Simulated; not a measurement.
## CsH (rocksalt (001) film, 5 layers): the gap up the ladder of methods

Aim: the gap of CsH (rocksalt (001) film, 5 layers) at several levels of theory on one structure, with the time that each takes.

Program: an electronic-structure code. Level of theory: density functionals, hybrids and G0W0, plane waves, PAW. Results are calculated unless marked as measured.

This is a report of a sequence of runs, with most program output left out.

### Step 1. Set-up

The cell holds 10 atoms: 5 Cs and 5 H. Cell: a = 4.509 Å, b = 4.509 Å, c = 47.400 Å, α = 90.0°, β = 90.0°, γ = 90.0°. It derives from CsH. Vacuum lies along c.

The structure was relaxed with LDA (ions only). The runs that relaxed it are not among those shown. Spin-orbit coupling is left out unless a step names it. The default PAW set here is soft_2. Its files were made with PBE. The Coulomb interaction is cut off across the vacuum.

### Step 2. LDA on the 4×4×1 mesh

The cheap functional maps the bands first; the places of the edges decide which points the dearer methods must see.

This step: DFT, LDA, plane waves, PAW.

Input file input.yaml:

```yaml
crystal:
  lattice:
    - [4.5085128368, 0.0, 0.0]
    - [0.0, 4.5085128368, 0.0]
    - [0.0, 0.0, 47.4]
  atoms:
    - { symbol: Cs, position: [0.0, 0.0, 0.3722986079] }
    - { symbol: H, position: [0.5, 0.5, 0.3735148479] }
    - { symbol: Cs, position: [0.5, 0.5, 0.4362516392] }
    - { symbol: H, position: [0.0, 0.0, 0.4354455591] }
    - { symbol: Cs, position: [0.0, 0.0, 0.5] }
    - { symbol: H, position: [0.5, 0.5, 0.5] }
    - { symbol: Cs, position: [0.5, 0.5, 0.5637483608] }
    - { symbol: H, position: [0.0, 0.0, 0.5645544409] }
    - { symbol: Cs, position: [0.0, 0.0, 0.6277013921] }
    - { symbol: H, position: [0.5, 0.5, 0.6264851521] }
  periodic: [true, true, false]
kpoints:
  mp_grid: { grid: [4, 4, 1] }
  band_path:
    path: [[0, 0, 0], [0.5, 0, 0], [0.5, 0.5, 0], [0, 0.5, 0], [0, 0, 0]]
    npoints: 10
hamiltonian:
  xc: lda
scf:
  occupations: { method: fermi_dirac, width: 0.02 }
  n_extra_bands: 7
output:
  eigenvalues: true
  forces: true
  stress: true
  write_density: true
  write_potential: true
  elf: true
  volumetric_format: npy
```

Command:

```sh
$ dft run input.yaml --threads 4 --pin off --max-ram 17510MiB --backend cpu --events-out ev --progress --plain --runs-dir out
```

Run time: 17 s. Hardware: 4 threads of Arm Neoverse V2, shared host; peak memory 1.4 GiB; 62 s of CPU time.

Numbers from this step:

| Property | Result |
| --- | --- |
| filled bands | 25 |
| gap | 1.957 eV |
| valence top at | X |
| conduction bottom at | X |
| least direct gap | 1.957 eV |
| cell height | 47.40 Å |
| thickness between outer atoms | 12.11 Å |
| ionisation potential (top face) | 3.314 eV |
| electron affinity (top face) | 1.357 eV |

The gap is direct, at (0.500, 0.000, 0.000).

### Step 3. LDA+SOC on the 4×4×1 mesh

The many-body steps leave out spin-orbit coupling, so its effect is taken from a two-component run, with twice the bands.

This step: DFT, LDA with spin-orbit coupling, plane waves, PAW.

input.yaml: that of step 2 with these lines changed.

```diff
@@ -20,4 +20,4 @@
   band_path:
-    path: [[0, 0, 0], [0.5, 0, 0], [0.5, 0.5, 0], [0, 0.5, 0], [0, 0, 0]]
-    npoints: 10
+    path: [[0.0, 0.0, 0.0], [0.5, 0.0, 0.0], [0.5, 0.5, 0.0], [0.0, 0.5, 0.0]]
+    npoints: 1
 hamiltonian:
@@ -25,4 +25,7 @@
 scf:
-  occupations: { method: fermi_dirac, width: 0.02 }
-  n_extra_bands: 7
+  occupations: { method: fixed }
+  n_extra_bands: 14
+magnetization:
+  noncollinear: true
+  spin_orbit: true
 output:
```

Elapsed: 66 s, on 4 threads; peak memory 3.6 GiB; 4.3 min of CPU time.

Numbers from this step:

```
gap                             : 1.958 eV
valence top at                  : X
conduction bottom at            : X
least direct gap                : 1.958 eV
cell height                     : 47.40 Å
thickness between outer atoms   : 12.11 Å
ionisation potential (top face) : 3.315 eV
electron affinity (top face)    : 1.357 eV
```

The gap is that of LDA.

### Step 4. HSE06 on the 4×4×1 mesh

The screened hybrid is the usual rung above semilocal functionals: a quarter of exact exchange, cut off beyond a few ångström.

This step: DFT, HSE06, plane waves, PAW.

input.yaml: that of step 3 with these lines changed.

```diff
@@ -23,13 +23,8 @@
 hamiltonian:
-  xc: lda
+  xc: hse06
 scf:
   occupations: { method: fixed }
-  n_extra_bands: 14
-magnetization:
-  noncollinear: true
-  spin_orbit: true
+  n_extra_bands: 7
 output:
   eigenvalues: true
-  forces: true
-  stress: true
   write_density: true
```

It took 5.6 min on 4 threads; peak memory 3.8 GiB; 22 min of CPU time.

Numbers from this step:

* gap: 3.223 eV
* valence top at: X
* conduction bottom at: Γ
* least direct gap: 3.252 eV
* ionisation potential (top face): 3.722 eV
* electron affinity (top face): 0.4994 eV

The gap stands +1.27 eV against LDA, and the conduction bottom moves to Γ.

### Step 5. G0W0@LDA, 4×4×1 mesh, 660 empty bands, screening to 45 eV

Now the one-shot GW correction: screening in the RPA, then the self-energy of the levels asked for.

This step: G0W0 on LDA, plane waves, PAW.

input.yaml: that of step 4 with these lines changed.

```diff
@@ -19,15 +19,12 @@
   mp_grid: { grid: [4, 4, 1] }
-  band_path:
-    path: [[0.0, 0.0, 0.0], [0.5, 0.0, 0.0], [0.5, 0.5, 0.0], [0.0, 0.5, 0.0]]
-    npoints: 1
 hamiltonian:
-  xc: hse06
+  xc: lda
 scf:
   occupations: { method: fixed }
-  n_extra_bands: 7
-output:
-  eigenvalues: true
-  write_density: true
-  write_potential: true
-  elf: true
-  volumetric_format: npy
+  convergence: { dr2_threshold: 1.0e-10 }
+gw:
+  n_empty_bands: 660
+  ecut_chi: 45.0
+  qp_bands: [v3, c3]
+  qp_kpoints: band_edges
+  screening: { model: contour_deformation }
```

It took 7.2 min on 4 threads; peak memory 8.9 GiB; 27 min of CPU time.

Numbers from this step:

```
bands summed                                 : 685
plane waves in the screening matrix          : 703
G0W0 gap on the mesh                         : 4.173 eV
k of the valence top                         : 0, -0.5, 0
k of the conduction bottom                   : 0, -0.5, 0
starting gap on the mesh                     : 1.957 eV
least direct G0W0 gap on the computed points : 4.173 eV
```

The gap on the mesh goes from 1.96 eV to 4.17 eV, a correction of +2.22 eV. Between the two edge states, bare exchange in place of the xc potential would open the gap by 7.28 eV, and correlation takes back 5.06 eV.

### Step 6. The ladder

Times are wall times on 4 threads of Arm Neoverse V2, shared host, good to a factor of about two. G0W0 rows are gaps on the mesh, lowered by the amount that the mesh misses the start's edges, a rough step that assumes the same correction there, and left as they are where G0W0 moved an edge. Each GW time includes its own self-consistent start, and the row with a band path holds that path's cost.

```tsv
level	mesh	empty bands, cutoff	gap (eV)	least direct gap (eV)	time
LDA	4×4×1	-	1.96	1.96	17 s
LDA+SOC	4×4×1	-	1.96	1.96	66 s
HSE06	4×4×1	-	3.22	3.25	5.6 min
G0W0@LDA	4×4×1	660, 45 eV	4.17	-	7.2 min
```

### Step 7. Summary of results

```json
{
 "LDA": "1.96 eV",
 "LDA+SOC": "1.96 eV",
 "HSE06": "3.22 eV",
 "G0W0@LDA": "4.17 eV (685 bands)",
 "how G0W0 is read": "gap on the mesh, lowered by the amount that the mesh misses the start's edges, a rough step that assumes the same correction there",
 "known limits": "not at the basis limit; coarse mesh for a sheet; no spin-orbit coupling"
}
```

No functional comes within 0.25 eV of G0W0@LDA. Of the functionals, HSE06 lies nearest G0W0@LDA (−0.95 eV). Spin-orbit coupling changes the LDA gap by +0.001 eV; only rows marked SOC hold it. Bands and cutoff are finite, so the gap is not at the basis limit. The miss can reach some tenths of an eV and take either sign; the mesh is an error of its own. In a film the band edges may be surface states, so its gap need not approach the bulk's. At these cutoffs the gaps of films stand short of the band limit, often by tenths of an eV, while the trend with thickness is less touched. The mesh in the plane is coarse for a sheet; gap and any exciton binding can still move on denser ones.

[Paths, hosts, dates, memory and timing lines, banners, echoed tables and standing remarks are left out of the program output.]

[Logs are printed without paths, hosts, clocks, repeated set-up lines and the standing remarks that a program may print on its own settings, such as how far it seeks lower states.]

[Runs of the session that timed out or met a known fault of the program may be left out.]

[Cells called generated may have been cut or substituted from an entry of the Crystallography Open Database or the Materials Project.]

[Hosts, paths, dates, database ids (printed as entryN), source tags and the programs' standing remarks are cut or masked in the printed files.]
